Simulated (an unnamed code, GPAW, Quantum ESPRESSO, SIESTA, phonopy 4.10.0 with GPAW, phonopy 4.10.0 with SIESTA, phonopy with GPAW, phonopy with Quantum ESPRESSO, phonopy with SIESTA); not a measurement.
# ScC3 (Pm-3m): frozen phonons in the unit cell, part 2 of 2

Is this structure of ScC3 (Pm-3m) stable at the zone centre, and do the programs agree?

Quantum ESPRESSO 7.5; DFT PBE, plane waves, GBRV ultrasoft pseudopotentials (first level; the others are named where they enter).

So far, highest optical zone-centre mode (no LO-TO term) (cm⁻¹): step 5 (from forces to phonons, Quantum ESPRESSO PBE (own cell)) 471.

The structure was built from a prototype and need not be the compound's stable phase.

## Step 8: From forces to phonons, GPAW PBE (own cell)

Level of this step: DFT PBE, scalar-relativistic, plane waves, GPAW PAW setups (phonopy 4.10.0 with GPAW).

File phonons.py:

```python
import numpy as np
import phonopy

ph = phonopy.load('phonopy_disp.yaml', produce_fc=False, is_nac=False)
f = np.load('forces.npy')
ph.forces = f - f.mean(axis=1, keepdims=True)
ph.produce_force_constants()
ph.symmetrize_force_constants()
ph.run_qpoints([[0, 0, 0]])
print('THz', np.round(ph.qpoints.frequencies[0], 3))
ph.set_irreps([0, 0, 0], degeneracy_tolerance=0.05)
ph.show_irreps()
```

Launch:

```bash
$ python phonons.py
```

The log of the run:

```text
THz [-16.302 -16.302 -16.302   0.      0.      0.     10.789  10.789  10.789
  14.235  14.235  14.235]

-------------------------------
  Irreducible representations
-------------------------------
q-point: [0. 0. 0.]
Point group: m-3m
Point group at q-point: m-3m

Original rotation matrices:

     1         2         3         4         5         6
 --------  --------  --------  --------  --------  --------
  1  0  0  -1  0  0   0 -1  0   0  1  0  -1  0  0   1  0  0
  0  1  0   0 -1  0   1  0  0  -1  0  0   0 -1  0   0  1  0
  0  0  1   0  0 -1   0  0  1   0  0 -1   0  0  1   0  0 -1

     7         8         9        10        11        12
 --------  --------  --------  --------  --------  --------
  0  1  0   0 -1  0   1  0  0  -1  0  0   0 -1  0   0  1  0
 -1  0  0   1  0  0   0 -1  0   0  1  0  -1  0  0   1  0  0
  0  0  1   0  0 -1   0  0 -1   0  0  1   0  0 -1   0  0  1

    13        14        15        16        17        18
 --------  --------  --------  --------  --------  --------
 -1  0  0   1  0  0   0  1  0   0 -1  0   0  0  1   0  0 -1
  0  1  0   0 -1  0   1  0  0  -1  0  0   1  0  0  -1  0  0
  0  0 -1   0  0  1   0  0 -1   0  0  1   0  1  0   0 -1  0

    19        20        21        22        23        24
 --------  --------  --------  --------  --------  --------
  0  0  1   0  0 -1   0  0  1   0  0 -1   0  0  1   0  0 -1
  0 -1  0   0  1  0  -1  0  0   1  0  0   0  1  0   0 -1  0
  1  0  0  -1  0  0   0 -1  0   0  1  0  -1  0  0   1  0  0

    25        26        27        28        29        30
 --------  --------  --------  --------  --------  --------
  0  0 -1   0  0  1   0  0 -1   0  0  1   0  0 -1   0  0  1
  1  0  0  -1  0  0   0 -1  0   0  1  0  -1  0  0   1  0  0
  0 -1  0   0  1  0  -1  0  0   1  0  0   0  1  0   0 -1  0

    31        32        33        34        35        36
 --------  --------  --------  --------  --------  --------
  0  0 -1   0  0  1   0  1  0   0 -1  0   1  0  0  -1  0  0
[...]
37        38        39        40        41        42
 --------  --------  --------  --------  --------  --------
[...]
43        44        45        46        47        48
 --------  --------  --------  --------  --------  --------
[...]
Transformation matrix:

 1.000  0.000  0.000
 0.000  1.000  0.000
 0.000  0.000  1.000

Rotation matrices after transformation matrix:

     E         i        C4        S4       C4^2       sgh
 --------  --------  --------  --------  --------  --------
[...]
C4        S4       C4^2       sgh       C2        sgd
 --------  --------  --------  --------  --------  --------
[...]
C4^2       sgh       C2        sgd       C3        S6
 --------  --------  --------  --------  --------  --------
[...]
C2        sgd       C3        S6        C4        S4
 --------  --------  --------  --------  --------  --------
[...]
C3        S6        C2        sgd       C3        S6
 --------  --------  --------  --------  --------  --------
[...]
C4        S4        C3        S6        C4        S4
 --------  --------  --------  --------  --------  --------
[...]
0  1  0   0 -1  0   0  0  1   0  0 -1   0  0  1   0  0 -1
  1  0  0  -1  0  0   1  0  0  -1  0  0   0 -1  0   0  1  0

    C3        S6        C2        sgd       C3        S6
 --------  --------  --------  --------  --------  --------
  0 -1  0   0  1  0  -1  0  0   1  0  0   0 -1  0   0  1  0
  0  0  1   0  0 -1   0  0  1   0  0 -1   0  0 -1   0  0  1
 -1  0  0   1  0  0   0  1  0   0 -1  0   1  0  0  -1  0  0

    C2        sgd       C3        S6        C4        S4
 --------  --------  --------  --------  --------  --------
 -1  0  0   1  0  0   0  1  0   0 -1  0   1  0  0  -1  0  0
  0  0 -1   0  0  1   0  0 -1   0  0  1   0  0 -1   0  0  1
  0 -1  0   0  1  0  -1  0  0   1  0  0   0  1  0   0 -1  0

Character table:

  1 ( -16.302): T1u
    ( 3,   0.0) ( 3, 180.0) ( 1,   0.0) ( 1, 180.0) ( 1, 180.0) ( 1,   0.0)
    ( 1,   0.0) ( 1, 180.0) ( 1, 180.0) ( 1,   0.0) ( 1, 180.0) ( 1,   0.0)
    ( 1, 180.0) ( 1,   0.0) ( 1, 180.0) ( 1,   0.0) ( 0,   0.0) ( 0,   0.0)
    ( 1, 180.0) ( 1,   0.0) ( 0,   0.0) ( 0,   0.0) ( 1,   0.0) ( 1, 180.0)
    ( 0,   0.0) ( 0,   0.0) ( 1, 180.0) ( 1,   0.0) ( 0,   0.0) ( 0,   0.0)
    ( 1,   0.0) ( 1, 180.0) ( 0,   0.0) ( 0,   0.0) ( 1,   0.0) ( 1, 180.0)
    ( 0,   0.0) ( 0,   0.0) ( 1, 180.0) ( 1,   0.0) ( 0,   0.0) ( 0,   0.0)
    ( 1, 180.0) ( 1,   0.0) ( 0,   0.0) ( 0,   0.0) ( 1,   0.0) ( 1, 180.0)

  4 (  -0.000): T1u
    ( 3,   0.0) ( 3, 180.0) ( 1,   0.0) ( 1, 180.0) ( 1, 180.0) ( 1,   0.0)
    ( 1,   0.0) ( 1, 180.0) ( 1, 180.0) ( 1,   0.0) ( 1, 180.0) ( 1,   0.0)
    ( 1, 180.0) ( 1,   0.0) ( 1, 180.0) ( 1,   0.0) ( 0,   0.0) ( 0,   0.0)
    ( 1, 180.0) ( 1,   0.0) ( 0,   0.0) ( 0,   0.0) ( 1,   0.0) ( 1, 180.0)
    ( 0,   0.0) ( 0,   0.0) ( 1, 180.0) ( 1,   0.0) ( 0,   0.0) ( 0,   0.0)
    ( 1,   0.0) ( 1, 180.0) ( 0,   0.0) ( 0,   0.0) ( 1,   0.0) ( 1, 180.0)
    ( 0,   0.0) ( 0,   0.0) ( 1, 180.0) ( 1,   0.0) ( 0,   0.0) ( 0,   0.0)
    ( 1, 180.0) ( 1,   0.0) ( 0,   0.0) ( 0,   0.0) ( 1,   0.0) ( 1, 180.0)

  7 (  10.789): T2u
[...]
10 (  14.235): T1u
    ( 3,   0.0) ( 3, 180.0) ( 1,   0.0) ( 1, 180.0) ( 1, 180.0) ( 1,   0.0)
    ( 1,   0.0) ( 1, 180.0) ( 1, 180.0) ( 1,   0.0) ( 1, 180.0) ( 1,   0.0)
    ( 1, 180.0) ( 1,   0.0) ( 1, 180.0) ( 1,   0.0) ( 0,   0.0) ( 0,   0.0)
    ( 1, 180.0) ( 1,   0.0) ( 0,   0.0) ( 0,   0.0) ( 1,   0.0) ( 1, 180.0)
    ( 0,   0.0) ( 0,   0.0) ( 1, 180.0) ( 1,   0.0) ( 0,   0.0) ( 0,   0.0)
    ( 1,   0.0) ( 1, 180.0) ( 0,   0.0) ( 0,   0.0) ( 1,   0.0) ( 1, 180.0)
    ( 0,   0.0) ( 0,   0.0) ( 1, 180.0) ( 1,   0.0) ( 0,   0.0) ( 0,   0.0)
    ( 1, 180.0) ( 1,   0.0) ( 0,   0.0) ( 0,   0.0) ( 1,   0.0) ( 1, 180.0)
```

Worked out from the results:

```yaml
highest_optical_zone_centre_mode_no_lo_to_term: 474.8 cm⁻¹
lowest_optical_zone_centre_mode: -543.8 cm⁻¹
```

No LO-TO term; unit eigenvectors of the mass-weighted matrix. The modes at Γ (shares of kinetic energy by element, %) (negative means imaginary):

```tsv
mode	frequency (cm⁻¹)	symmetry	Sc %	C %
1	-543.8	T1u	4	96
2	-543.8	T1u	4	96
3	-543.8	T1u	4	96
4	0.0	T1u	56	44
5	0.0	T1u	56	44
6	0.0	T1u	56	44
7	359.9	T2u	0	100
8	359.9	T2u	0	100
9	359.9	T2u	0	100
10	474.8	T1u	41	59
11	474.8	T1u	41	59
12	474.8	T1u	41	59
```

The highest optical mode goes from 471 cm⁻¹ in the first level to 475 cm⁻¹, in a cell 0.4 % smaller, which alone would push it that way.

## Step 9: The two compared: Quantum ESPRESSO PBE GBRV ultrasoft 45 (own cell) and GPAW PBE 650 (own cell)

Both runs label their modes, so like is set beside like.

Numbers from this step:

```
root-mean-square difference : 3.29 cm⁻¹
largest difference          : 4.32 cm⁻¹
```

Optical modes, paired by symmetry label. Frequencies side by side, by row:

```tsv
q (reciprocal lattice)	mode	Quantum ESPRESSO PBE GBRV ultrasoft 45 (own cell) (cm⁻¹)	GPAW PBE 650 (own cell) (cm⁻¹)
0 0 0	1	-541	-543.8
0 0 0	2	-541	-543.8
0 0 0	3	-541	-543.8
0 0 0	7	357.4	359.9
0 0 0	8	357.4	359.9
0 0 0	9	357.4	359.9
0 0 0	10	470.5	474.8
0 0 0	11	470.5	474.8
0 0 0	12	470.5	474.8
```

The largest difference on the solved modes is 4.3 cm⁻¹, 0.80 % of the first level's largest frequency in size, on a mode that goes from 471 to 475 cm⁻¹.

## Step 10: Displaced cells, GPAW PBE szp(dzp)

Atomic orbitals (szp(dzp)) on a grid make a smaller and less complete basis than plane waves.

This step: DFT PBE, scalar-relativistic, numerical atomic orbitals (szp(dzp)), GPAW PAW setups (GPAW 26.7.0).

File forces.py:

```python
import os
import numpy as np
from ase.io import read, write
from gpaw import GPAW, FermiDirac
from glob import glob
from ase.parallel import parprint, world

def calculator(label):
    return GPAW(mode='lcao', basis='szp(dzp)', h=0.14, xc='PBE', kpts={'size': (12, 12, 12), 'gamma': True},
                occupations=FermiDirac(0.1), convergence={'density': 1e-7}, maxiter=200, txt=label + '.txt')

forces = []
for name in sorted(glob('POSCAR-*')):
    atoms = read(name, format='vasp')
    atoms.calc = calculator(name.replace('POSCAR', 'disp'))
    forces.append(atoms.get_forces())
    parprint(name, 'energy', round(atoms.get_potential_energy(), 6), 'eV  largest force', round(float(abs(forces[-1]).max()), 5), 'eV/A', flush=True)
if world.rank == 0:
    np.save('forces.npy', np.array(forces))
```

File POSCAR:

```
Sc C 
 1.0000000000000000
     3.3246910999999977    0.0000000000000000    0.0000000000000000
     0.0000000000000000    3.3246910999999977    0.0000000000000000
     0.0000000000000000    0.0000000000000000    3.3246910999999977
 Sc  C  
   1   3
Direct
  0.0000000000000000  0.0000000000000000  0.0000000000000000
  0.0000000000000000  0.5000000000000000  0.5000000000000000
  0.5000000000000000  0.0000000000000000  0.5000000000000000
  0.5000000000000000  0.5000000000000000  0.0000000000000000
```

File displace.py:

```python
import phonopy
from phonopy.interface.calculator import read_crystal_structure, write_supercells_with_displacements

cell, info = read_crystal_structure('POSCAR', interface_mode='vasp')
ph = phonopy.Phonopy(cell, supercell_matrix=[1, 1, 1], primitive_matrix='P')
ph.generate_displacements(distance=0.03)
write_supercells_with_displacements('vasp', ph.supercell, ph.supercells_with_displacements)
ph.save('phonopy_disp.yaml')
print(len(ph.supercells_with_displacements), 'displaced supercells of', len(ph.supercell), 'atoms')
```

Launch:

```bash
$ python displace.py
$ mpirun -n 4 gpaw python forces.py
```

The log of the run:

```text
POSCAR-001 energy -23.773395 eV  largest force 0.40705 eV/A
```

The run was cut off at its time limit.

The time allotted to this level ran out, so this level gives no phonons.

## Step 11: Displaced cells, SIESTA PBE DZP

Strictly confined atomic orbitals (DZP) keep the basis small; forces then carry an error of the basis and a ripple from the real-space grid.

This step: DFT PBE, numerical atomic orbitals (DZP), PseudoDojo norm-conserving pseudopotentials converted to PSML (SIESTA 5.4.2).

File forces.py:

```python
import os
import numpy as np
from ase.io import read, write
from ase.units import Rydberg
from ase.calculators.siesta import Siesta
from ase.calculators.siesta.parameters import Species
from glob import glob

def calculator(label):
    return Siesta(label='siesta', directory=label, command='mpirun -n 4 siesta < PREFIX.fdf > PREFIX.out', xc='PBE', basis_set='DZP',
                  energy_shift=0.01 * Rydberg, mesh_cutoff=800 * Rydberg, spin='non-polarized', pseudo_path=os.path.abspath('pseudo'), symlink_pseudos=True,
                  species=[Species(symbol=e, basis_set='DZP', pseudopotential=e + '.psml') for e in ['Sc', 'C']],
                  fdf_arguments={'kgrid.MonkhorstPack': ['12 0 0 0.0', '0 12 0 0.0', '0 0 12 0.0'], 'SCF.DM.Tolerance': 1e-6, 'MaxSCFIterations': 200, 'SCF.MustConverge': True,
                                 'ElectronicTemperature': '0.1 eV', 'SCF.Mixer.Weight': 0.2, 'SCF.Mixer.History': 8, 'Diag.ParallelOverK': True,
                                 'Grid.CellSampling': ['0.5 0.5 0.0', '0.5 0.0 0.5', '0.0 0.5 0.5']})

forces = []
for name in sorted(glob('POSCAR-*')):
    atoms = read(name, format='vasp')
    atoms.calc = calculator(name.replace('POSCAR', 'disp'))
    forces.append(atoms.get_forces())
    print(name, 'energy', round(atoms.get_potential_energy(), 6), 'eV  largest force', round(float(abs(forces[-1]).max()), 5), 'eV/A', flush=True)
np.save('forces.npy', np.array(forces))
```

POSCAR is that of step 10.

displace.py is that of step 10.

Launch:

```bash
$ python displace.py
$ python forces.py
```

The log of the run:

```text
POSCAR-001 energy -1799.914582 eV  largest force 0.39392 eV/A
POSCAR-002 energy -1799.921561 eV  largest force 0.20863 eV/A
```

Numbers from this step:

* net force left over, by displaced cell: 5.30e-4, 2.50e-4 eV/Å

The largest force components lie between 0.21 and 0.39 eV/Å.

## Step 12: From forces to phonons, SIESTA PBE DZP

phonons.py is that of step 8.

Launch:

```bash
$ python phonons.py
```

The log of the run:

```text
THz [-15.696 -15.696 -15.696  -0.     -0.      0.     11.055  11.055  11.055
  14.396  14.396  14.396]

-------------------------------
  Irreducible representations
-------------------------------
q-point: [0. 0. 0.]
Point group: m-3m
Point group at q-point: m-3m

Original rotation matrices:

     1         2         3         4         5         6
 --------  --------  --------  --------  --------  --------
  1  0  0  -1  0  0   0 -1  0   0  1  0  -1  0  0   1  0  0
  0  1  0   0 -1  0   1  0  0  -1  0  0   0 -1  0   0  1  0
  0  0  1   0  0 -1   0  0  1   0  0 -1   0  0  1   0  0 -1

     7         8         9        10        11        12
 --------  --------  --------  --------  --------  --------
[...]
13        14        15        16        17        18
 --------  --------  --------  --------  --------  --------
[...]
37        38        39        40        41        42
[...]
43        44        45        46        47        48
[...]
Transformation matrix:

 1.000  0.000  0.000
 0.000  1.000  0.000
[...]
C4^2       sgh       C2        sgd       C3        S6
[...]
C2        sgd       C3        S6        C4        S4
[...]
C3        S6        C2        sgd       C3        S6
[...]
C4        S4        C3        S6        C4        S4
[...]
C3        S6        C2        sgd       C3        S6
 --------  --------  --------  --------  --------  --------
[...]
C2        sgd       C3        S6        C4        S4
 --------  --------  --------  --------  --------  --------
[...]
0  0 -1   0  0  1   0  0 -1   0  0  1   0  0 -1   0  0  1
  0 -1  0   0  1  0  -1  0  0   1  0  0   0  1  0   0 -1  0

Character table:

  1 ( -15.696): T1u
    ( 3,   0.0) ( 3, 180.0) ( 1,   0.0) ( 1, 180.0) ( 1, 180.0) ( 1,   0.0)
    ( 1,   0.0) ( 1, 180.0) ( 1, 180.0) ( 1,   0.0) ( 1, 180.0) ( 1,   0.0)
    ( 1, 180.0) ( 1,   0.0) ( 1, 180.0) ( 1,   0.0) ( 0,   0.0) ( 0,   0.0)
[...]
4 (  -0.000): T1u
[...]
7 (  11.055): T2u
[...]
10 (  14.396): T1u
[...]
( 0,   0.0) ( 0,   0.0) ( 1, 180.0) ( 1,   0.0) ( 0,   0.0) ( 0,   0.0)
    ( 1, 180.0) ( 1,   0.0) ( 0,   0.0) ( 0,   0.0) ( 1,   0.0) ( 1, 180.0)
```

Worked out from the results:

* highest optical zone-centre mode (no LO-TO term): 480.2 cm⁻¹
* lowest optical zone-centre mode: -523.5 cm⁻¹

No LO-TO term; unit eigenvectors of the mass-weighted matrix. Modes at Γ, with each element's share of the kinetic energy (negative means imaginary):

```tsv
mode	frequency (cm⁻¹)	symmetry	Sc %	C %
1	-523.5	T1u	5	95
2	-523.5	T1u	5	95
3	-523.5	T1u	5	95
4	0.0	T1u	56	44
5	0.0	T1u	56	44
6	0.0	T1u	56	44
7	368.8	T2u	0	100
8	368.8	T2u	0	100
9	368.8	T2u	0	100
10	480.2	T1u	40	60
11	480.2	T1u	40	60
12	480.2	T1u	40	60
```

The highest optical mode goes from 471 cm⁻¹ in the first level to 480 cm⁻¹ in the same cell.

## Step 13: Side by side: Quantum ESPRESSO PBE GBRV ultrasoft 45 (own cell) and SIESTA PBE DZP

Worked out from the results:

* root-mean-square difference: 13.28 cm⁻¹
* largest difference: 17.49 cm⁻¹

Optical modes, paired by symmetry label. Frequencies side by side, by row:

```tsv
q (reciprocal lattice)	mode	Quantum ESPRESSO PBE GBRV ultrasoft 45 (own cell) (cm⁻¹)	SIESTA PBE DZP (cm⁻¹)
0 0 0	1	-541	-523.5
0 0 0	2	-541	-523.5
0 0 0	3	-541	-523.5
0 0 0	7	357.4	368.8
0 0 0	8	357.4	368.8
0 0 0	9	357.4	368.8
0 0 0	10	470.5	480.2
0 0 0	11	470.5	480.2
0 0 0	12	470.5	480.2
```

The largest difference on the solved modes is 17.5 cm⁻¹, 3.2 % of the first level's largest frequency in size, on a mode that goes from 541i to 524i cm⁻¹.

## Step 14: All levels side by side

Results are set side by side.

Optical modes at the zone centre, no LO-TO term. Levels:

```tsv
level	volume (Å³/atom)	highest (cm⁻¹)	median (cm⁻¹)	lowest optical (cm⁻¹)	imaginary modes
Quantum ESPRESSO PBE GBRV ultrasoft 45 (own cell)	9.187	470.5	357.4	-541	3
GPAW PBE 650 (own cell)	9.151	474.8	359.9	-543.8	3
SIESTA PBE DZP	9.187	480.2	368.8	-523.5	3
```

The highest mode spans 470.5 to 480.2 cm⁻¹ over the rows.

## Step 15: What came out

* space group after relaxation: Pm-3m
* highest and lowest optical mode, Quantum ESPRESSO PBE GBRV ultrasoft 45 (own cell): 470 and -541 cm⁻¹
* highest and lowest optical mode, GPAW PBE 650 (own cell): 475 and -544 cm⁻¹
* highest and lowest optical mode, SIESTA PBE DZP: 480 and -524 cm⁻¹
* highest optical zone-centre mode (no LO-TO term) (first level): 470.5 cm⁻¹

What this shows: With Quantum ESPRESSO PBE the optical modes of ScC3 at the zone centre run from 541i to 471 cm⁻¹, so the structure is a saddle point at this level. In the first level's cell, SIESTA PBE DZP misses Quantum ESPRESSO PBE GBRV ultrasoft 45 by 2.5 % of its largest frequency in size (root mean square). Each in its own relaxed cell, GPAW PBE 650 misses Quantum ESPRESSO PBE GBRV ultrasoft 45 by 0.61 % of its largest frequency in size (root mean square). GPAW PBE 650 (own cell) and SIESTA PBE DZP stand 2.4 % apart by the same measure. Imaginary modes count as negative numbers here; near zero a small change of the force constants moves a frequency far, so these shares overstate differences in soft modes and another measure could rank the levels otherwise. No phonons were obtained from GPAW PBE szp(dzp). Every level has imaginary modes at the zone centre, so this structure is a saddle point. These are harmonic frequencies at zero temperature: anharmonic shifts and linewidths and thermal expansion are left out. In a metal the frequencies hang on the k mesh and the smearing, most of all near Kohn anomalies. The runs are without spin polarisation, although the cell has an odd electron count or an open d or f shell, so a magnetic state was not tested. The structure is a hypothetical one, built on a prototype. The electrons are smeared by 0.1 eV in the forces, which acts like an electron temperature; in a metal or semimetal, modes can move by several per cent with it and with the k mesh.

[Host names and launcher messages were left out of these logs when they were recorded.]

[Logs are printed without paths, hosts, clocks, repeated set-up lines and the standing remarks that a program may print on its own settings, such as how far it seeks lower states.]

[Hosts, paths, dates, database ids (printed as entryN), source tags and the programs' standing remarks are cut or masked in the printed files.]
